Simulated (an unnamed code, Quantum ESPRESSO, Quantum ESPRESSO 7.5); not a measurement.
**vacuum gap of 4.5 Å between two Al(100) faces: convergence of pwcond's basis**

Wanted: accuracy against time for the layer-matching basis. The junction: vacuum gap of 4.5 Å between two Al(100) faces.

Method: plane-wave DFT, PBE, GBRV ultrasoft pseudopotentials (cross-check by the unnamed code with PAW datasets), in Quantum ESPRESSO 7.5.

### Step 1. Set-up

The cell holds 12 atoms: 12 Al. Its edges and angles: a = 2.857 Å, b = 2.857 Å, c = 26.720 Å, α = 90.0°, β = 90.0°, γ = 90.0°. It derives from Al. Regions: left lead, 6 atoms (6 Al); right lead, 6 atoms (6 Al). The structure is stacked along c, and the current runs across the ab planes.

### Step 2. Self-consistent run

One periodic cell holds a stretch of lead, the junction and more lead; the atoms stay as built.

File scf.in:

```
&control
  prefix = 'scf'
  outdir = './out'
  pseudo_dir = './pseudo'
  calculation = 'scf'
  tprnfor = .true.
/
&system
  ibrav = 0
  nat = 12
  ntyp = 1
  ecutwfc = 40
  ecutrho = 200
  occupations = 'smearing'
  smearing = 'mv'
  degauss = 0.01
/
&electrons
  conv_thr = 1e-07
  mixing_beta = 0.25
  electron_maxstep = 120
  mixing_mode = 'local-TF'
/
ATOMIC_SPECIES
  Al  26.9815  al_pbe_v1.uspp.F.UPF
CELL_PARAMETERS angstrom
  2.85671139599365 0.00000000000000 0.00000000000000
  0.00000000000000 2.85671139599365 0.00000000000000
  0.00000000000000 0.00000000000000 26.72000000000000
ATOMIC_POSITIONS crystal
  Al  0.000000000000 0.000000000000 0.000000000000
  Al  0.500000000000 0.500000000000 0.075598802395
  Al  0.000000000000 0.000000000000 0.151197604790
  Al  0.500000000000 0.500000000000 0.226796407186
  Al  0.000000000000 0.000000000000 0.302395209581
  Al  0.500000000000 0.500000000000 0.377994011976
  Al  0.000000000000 0.000000000000 0.546407185629
  Al  0.500000000000 0.500000000000 0.622005988024
  Al  0.000000000000 0.000000000000 0.697604790419
  Al  0.500000000000 0.500000000000 0.773203592814
  Al  0.000000000000 0.000000000000 0.848802395210
  Al  0.500000000000 0.500000000000 0.924401197605
K_POINTS automatic
  8 8 1 0 0 0
```

Command:

```
$ OMP_NUM_THREADS=1 mpirun -n 4 pw.x -nk 4 -in scf.in > scf.out
```

The program printed:

```text
Program PWSCF v.7.5 starts
[citation notice left out]

     Parallel version (MPI & OpenMP), running on       4 processor cores
     Number of MPI processes:                 4
     Threads/MPI process:                     1

     MPI processes distributed on     1 nodes
[...]
Current dimensions of program PWSCF are:
     Max number of different atomic species (ntypx) = 10
     Max number of k-points (npk) =  40000
     Max angular momentum in pseudopotentials (lmaxx) =  4
     Message from routine setup:
     using ibrav=0 with symmetry is DISCOURAGED, use correct ibrav instead

     K-points division:     npool     =       4
     Subspace diagonalization in iterative solution of the eigenvalue problem:
     a serial algorithm will be used

     G-vector sticks info
     --------------------
     sticks:   dense  smooth     PW     G-vecs:    dense   smooth      PW
     Sum         465     373    121                70179    50311    9099

     Using Slab Decomposition

     bravais-lattice index     =            0
     lattice parameter (alat)  =       5.3984  a.u.
     unit-cell volume          =    1471.5187 (a.u.)^3
     number of atoms/cell      =           12
     number of atomic types    =            1
     number of electrons       =        36.00
     number of Kohn-Sham states=           22
     kinetic-energy cutoff     =      40.0000  Ry
     charge density cutoff     =     200.0000  Ry
     scf convergence threshold =      1.0E-07
     mixing beta               =       0.2500
     number of iterations used =            8  local-TF  mixing
     Exchange-correlation= SLA  PW   PBE  PBE
                           (   1   4   3   4   0   0   0)

     celldm(1)=   5.398402  celldm(2)=   0.000000  celldm(3)=   0.000000
     celldm(4)=   0.000000  celldm(5)=   0.000000  celldm(6)=   0.000000

     crystal axes: (cart. coord. in units of alat)
               a(1) = (   1.000000   0.000000   0.000000 )
               a(2) = (   0.000000   1.000000   0.000000 )
               a(3) = (   0.000000   0.000000   9.353412 )

     reciprocal axes: (cart. coord. in units 2 pi/alat)
               b(1) = (  1.000000  0.000000  0.000000 )
               b(2) = (  0.000000  1.000000  0.000000 )
               b(3) = (  0.000000  0.000000  0.106913 )

     PseudoPot. # 1 for Al read from file:
     ./pseudo/al_pbe_v1.uspp.F.UPF
     Pseudo is Ultrasoft + core correction, Zval =  3.0
     Generated by new atomic code, or converted to UPF format
     Using radial grid of  893 points,  3 beta functions with:
                l(1) =   0
                l(2) =   1
                l(3) =   2
     Q(r) pseudized with  8 coefficients,  rinner =    0.900   0.900   0.900
                                                       0.900   0.900

     atomic species   valence    mass     pseudopotential
     Al                3.00    26.98150     Al( 1.00)

      8 Sym. Ops. (no inversion) found

   Cartesian axes

     site n.     atom                  positions (alat units)
         1        Al     tau(   1) = (   0.0000000   0.0000000   0.0000000  )
         2        Al     tau(   2) = (   0.5000000   0.5000000   0.7071068  )
         3        Al     tau(   3) = (   0.0000000   0.0000000   1.4142136  )
         4        Al     tau(   4) = (   0.5000000   0.5000000   2.1213203  )
         5        Al     tau(   5) = (   0.0000000   0.0000000   2.8284271  )
         6        Al     tau(   6) = (   0.5000000   0.5000000   3.5355339  )
         7        Al     tau(   7) = (   0.0000000   0.0000000   5.1107718  )
         8        Al     tau(   8) = (   0.5000000   0.5000000   5.8178786  )
         9        Al     tau(   9) = (   0.0000000   0.0000000   6.5249853  )
        10        Al     tau(  10) = (   0.5000000   0.5000000   7.2320921  )
        11        Al     tau(  11) = (   0.0000000   0.0000000   7.9391989  )
        12        Al     tau(  12) = (   0.5000000   0.5000000   8.6463057  )

     number of k points=    15  Marzari-Vanderbilt smearing, width (Ry)=  0.0100
                       cart. coord. in units 2pi/alat
        k(    1) = (   0.0000000   0.0000000   0.0000000), wk =   0.0312500
        k(    2) = (   0.0000000   0.1250000   0.0000000), wk =   0.1250000
        k(    3) = (   0.0000000   0.2500000   0.0000000), wk =   0.1250000
        k(    4) = (   0.0000000   0.3750000   0.0000000), wk =   0.1250000
        k(    5) = (   0.0000000  -0.5000000   0.0000000), wk =   0.0625000
        k(    6) = (   0.1250000   0.1250000   0.0000000), wk =   0.1250000
        k(    7) = (   0.1250000   0.2500000   0.0000000), wk =   0.2500000
        k(    8) = (   0.1250000   0.3750000   0.0000000), wk =   0.2500000
        k(    9) = (   0.1250000  -0.5000000   0.0000000), wk =   0.1250000
        k(   10) = (   0.2500000   0.2500000   0.0000000), wk =   0.1250000
[...]
k(   15) = (  -0.5000000  -0.5000000   0.0000000), wk =   0.0312500

     Dense  grid:    70179 G-vectors     FFT dimensions: (  25,  25, 240)

     Smooth grid:    50311 G-vectors     FFT dimensions: (  24,  24, 216)

     Estimated max dynamical RAM per process >      90.43 MB

     Estimated total dynamical RAM >     310.30 MB

     Initial potential from superposition of free atoms

     starting charge      35.9704, renormalised to      36.0000
     Starting wfcs are   48 randomized atomic wfcs

     total cpu time spent up to now is        1.1 secs

     per-process dynamical memory:    61.7 Mb

     Self-consistent Calculation

     iteration #  1     ecut=    40.00 Ry     beta= 0.25
     Davidson diagonalization with overlap
     ethr =  1.00E-02,  avg # of iterations =  2.6

     total cpu time spent up to now is        2.7 secs

     total energy              =     -80.45245013 Ry
     estimated scf accuracy    <       0.97073972 Ry

     iteration #  2     ecut=    40.00 Ry     beta= 0.25
[...]
total energy              =     -80.38815100 Ry
     estimated scf accuracy    <       0.67418580 Ry

     iteration #  3     ecut=    40.00 Ry     beta= 0.25
[...]
total energy              =     -80.41724425 Ry
     estimated scf accuracy    <       0.00534344 Ry

     iteration #  4     ecut=    40.00 Ry     beta= 0.25
[...]
total energy              =     -80.42071817 Ry
     estimated scf accuracy    <       0.01610122 Ry

     iteration #  5     ecut=    40.00 Ry     beta= 0.25
[...]
negative rho (up, down):  4.649E-05 0.000E+00

[...]
total energy              =     -80.41959326 Ry
     estimated scf accuracy    <       0.01048528 Ry

     iteration #  6     ecut=    40.00 Ry     beta= 0.25
[...]
negative rho (up, down):  3.845E-05 0.000E+00

[...]
total energy              =     -80.42029285 Ry
     estimated scf accuracy    <       0.00315093 Ry

     iteration #  7     ecut=    40.00 Ry     beta= 0.25
[...]
negative rho (up, down):  4.660E-06 0.000E+00

[...]
total energy              =     -80.42027248 Ry
     estimated scf accuracy    <       0.00126506 Ry

     iteration #  8     ecut=    40.00 Ry     beta= 0.25
[...]
negative rho (up, down):  1.956E-06 0.000E+00

[...]
total energy              =     -80.42029898 Ry
     estimated scf accuracy    <       0.00010158 Ry

     iteration #  9     ecut=    40.00 Ry     beta= 0.25
[...]
negative rho (up, down):  1.903E-06 0.000E+00

[...]
total energy              =     -80.42031368 Ry
     estimated scf accuracy    <       0.00001996 Ry

     iteration # 10     ecut=    40.00 Ry     beta= 0.25
[...]
negative rho (up, down):  5.080E-07 0.000E+00

[...]
total energy              =     -80.42031301 Ry
     estimated scf accuracy    <       0.00005863 Ry

     iteration # 11     ecut=    40.00 Ry     beta= 0.25
[...]
negative rho (up, down):  5.930E-06 0.000E+00

[...]
total energy              =     -80.42030985 Ry
     estimated scf accuracy    <       0.00004033 Ry

     iteration # 12     ecut=    40.00 Ry     beta= 0.25
[...]
negative rho (up, down):  6.025E-06 0.000E+00

[...]
total energy              =     -80.42031145 Ry
     estimated scf accuracy    <       0.00000301 Ry

     iteration # 13     ecut=    40.00 Ry     beta= 0.25
[...]
negative rho (up, down):  5.891E-06 0.000E+00

[...]
total energy              =     -80.42031161 Ry
     estimated scf accuracy    <       0.00000203 Ry

     iteration # 14     ecut=    40.00 Ry     beta= 0.25
[...]
negative rho (up, down):  5.565E-06 0.000E+00

[...]
total energy              =     -80.42031171 Ry
     estimated scf accuracy    <       0.00000210 Ry

     iteration # 15     ecut=    40.00 Ry     beta= 0.25
[...]
negative rho (up, down):  5.773E-06 0.000E+00

[...]
total energy              =     -80.42031169 Ry
     estimated scf accuracy    <       0.00000307 Ry

     iteration # 16     ecut=    40.00 Ry     beta= 0.25
[...]
negative rho (up, down):  5.806E-06 0.000E+00

[...]
total energy              =     -80.42031164 Ry
     estimated scf accuracy    <       0.00000285 Ry

     iteration # 17     ecut=    40.00 Ry     beta= 0.25
[...]
negative rho (up, down):  5.761E-06 0.000E+00

[...]
total energy              =     -80.42031160 Ry
     estimated scf accuracy    <       0.00000205 Ry

     iteration # 18     ecut=    40.00 Ry     beta= 0.25
[...]
negative rho (up, down):  5.746E-06 0.000E+00

[...]
total energy              =     -80.42031136 Ry
     estimated scf accuracy    <       0.00000152 Ry

     iteration # 19     ecut=    40.00 Ry     beta= 0.25
[...]
negative rho (up, down):  5.761E-06 0.000E+00

[...]
total energy              =     -80.42031152 Ry
     estimated scf accuracy    <       0.00000016 Ry

     iteration # 20     ecut=    40.00 Ry     beta= 0.25
[...]
negative rho (up, down):  5.844E-06 0.000E+00

[...]
End of self-consistent calculation

          k = 0.0000 0.0000 0.0000 (  6357 PWs)   bands (ev):

    -4.3136  -4.1140  -3.8139  -3.3952  -2.9048  -2.2420  -1.5136  -0.6310
     0.2457   1.3763   2.3512   3.9636   4.1223   6.4417   7.3253   9.4698
     9.9851  12.4213  12.4213  12.5946  12.5947  12.8544

          k = 0.0000 0.1250 0.0000 (  6331 PWs)   bands (ev):

    -4.0303  -3.8309  -3.5313  -3.1133  -2.6237  -1.9619  -1.2347  -0.3535
     0.5219   1.6501   2.6236   4.2337   4.3875   6.7003   7.5784   8.9376
     9.1269   9.3068   9.7280   9.8107  10.2149  10.2936

          k = 0.0000 0.2500 0.0000 (  6317 PWs)   bands (ev):

    -3.1832  -2.9847  -2.6864  -2.2704  -1.7832  -1.1247  -0.4009   0.4756
     1.3469   2.4675   3.4353   5.0068   5.1796   5.5925   5.7523   6.0406
     6.4345   6.8973   7.5231   7.5349   8.2225   8.4264

          k = 0.0000 0.3750 0.0000 (  6283 PWs)   bands (ev):

    -1.7810  -1.5839  -1.2880  -0.8755  -0.3924   0.2602   0.9779   1.8440
     2.6161   2.6836   2.8313   3.0947   3.5185   3.8398   3.9830   4.6032
     4.8062   5.3139   6.1434   6.3705   6.5291   7.0435

          k = 0.0000-0.5000 0.0000 (  6290 PWs)   bands (ev):

     0.1608   0.1608   0.3554   0.3554   0.6474   0.6474   1.0538   1.0538
     1.5292   1.5292   2.1839   2.1839   2.9022   2.9022   3.7524   3.7524
     4.6100   4.6100   5.7027   5.7027   6.6691   6.6692

          k = 0.1250 0.1250 0.0000 (  6335 PWs)   bands (ev):

    -3.7475  -3.5484  -3.2492  -2.8319  -2.3430  -1.6824  -0.9562  -0.0766
     0.7975   1.9234   2.8955   4.5032   4.6527   6.9606   7.8379   8.6290
     8.8138   9.0922   9.4762   9.8489   9.9297  10.1176

[...]
the Fermi energy is     6.8101 ev

!    total energy              =     -80.42031149 Ry
     estimated scf accuracy    <       0.00000004 Ry
     smearing contrib. (-TS)   =      -0.00016442 Ry
     internal energy E=F+TS    =     -80.42014707 Ry

     The total energy is F=E-TS. E is the sum of the following terms:
     one-electron contribution =      -5.14577589 Ry
     hartree contribution      =      19.13120850 Ry
     xc contribution           =     -51.31287084 Ry
     ewald contribution        =     -43.09270884 Ry

     convergence has been achieved in  20 iterations

     negative rho (up, down):  5.844E-06 0.000E+00

     Forces acting on atoms (cartesian axes, Ry/au):

     atom    1 type  1   force =     0.00000000    0.00000000    0.00576361
     atom    2 type  1   force =     0.00000000    0.00000000   -0.00036038
     atom    3 type  1   force =     0.00000000    0.00000000   -0.00446960
     atom    4 type  1   force =     0.00000000    0.00000000    0.00528229
     atom    5 type  1   force =     0.00000000    0.00000000   -0.00596062
     atom    6 type  1   force =     0.00000000    0.00000000    0.00598491
     atom    7 type  1   force =     0.00000000    0.00000000   -0.00599063
     atom    8 type  1   force =     0.00000000    0.00000000    0.00596357
     atom    9 type  1   force =     0.00000000    0.00000000   -0.00528112
     atom   10 type  1   force =     0.00000000    0.00000000    0.00446644
     atom   11 type  1   force =     0.00000000    0.00000000    0.00036473
     atom   12 type  1   force =     0.00000000    0.00000000   -0.00576319

     Total force =     0.017470     Total SCF correction =     0.000315

[...]
=------------------------------------------------------------------------------=
   JOB DONE.
=------------------------------------------------------------------------------=
```

Elapsed: 27 s, on 4 MPI ranks of Arm Neoverse V1, shared host; peak memory 0.43 GiB.

Numbers from this step:

* free energy: -1094.1741 eV
* Fermi energy: 6.810 eV

The program's own clock; routines nest. Time by routine:

```tsv
routine	wall time (s)	calls
PWSCF	26.66	1
electrons	25.19	1
c_bands	18.53	20
cegterg	15.18	80
h_psi	12.73	212
fftw	11.25	9686
vloc_psi	10.04	212
sum_band	3.63	20
calbec	2.01	308
mix_rho	1.42	20
add_vuspsi	1.34	212
s_psi	1.33	212
h_psi:calbec	1.32	212
v_of_rho	1.17	21
```

The run needed 20 iterations to bring the estimated error under 1e-07 Ry; the largest force on any atom, held or free, is 0.15 eV/Å.

(Part 1 of 4 ends here.)

[Logs are printed without paths, hosts, clocks, repeated set-up lines and the standing remarks that a program may print on its own settings, such as how far it seeks lower states.]

[Hosts, paths, dates, database ids (printed as entryN), source tags and the programs' standing remarks are cut or masked in the printed files.]

[Maps of the electrostatic potential energy from the unnamed code leave out the sawtooth potential of an applied field or a dipole correction, so their vacuum need not be flat; planar profiles and work functions include it.]
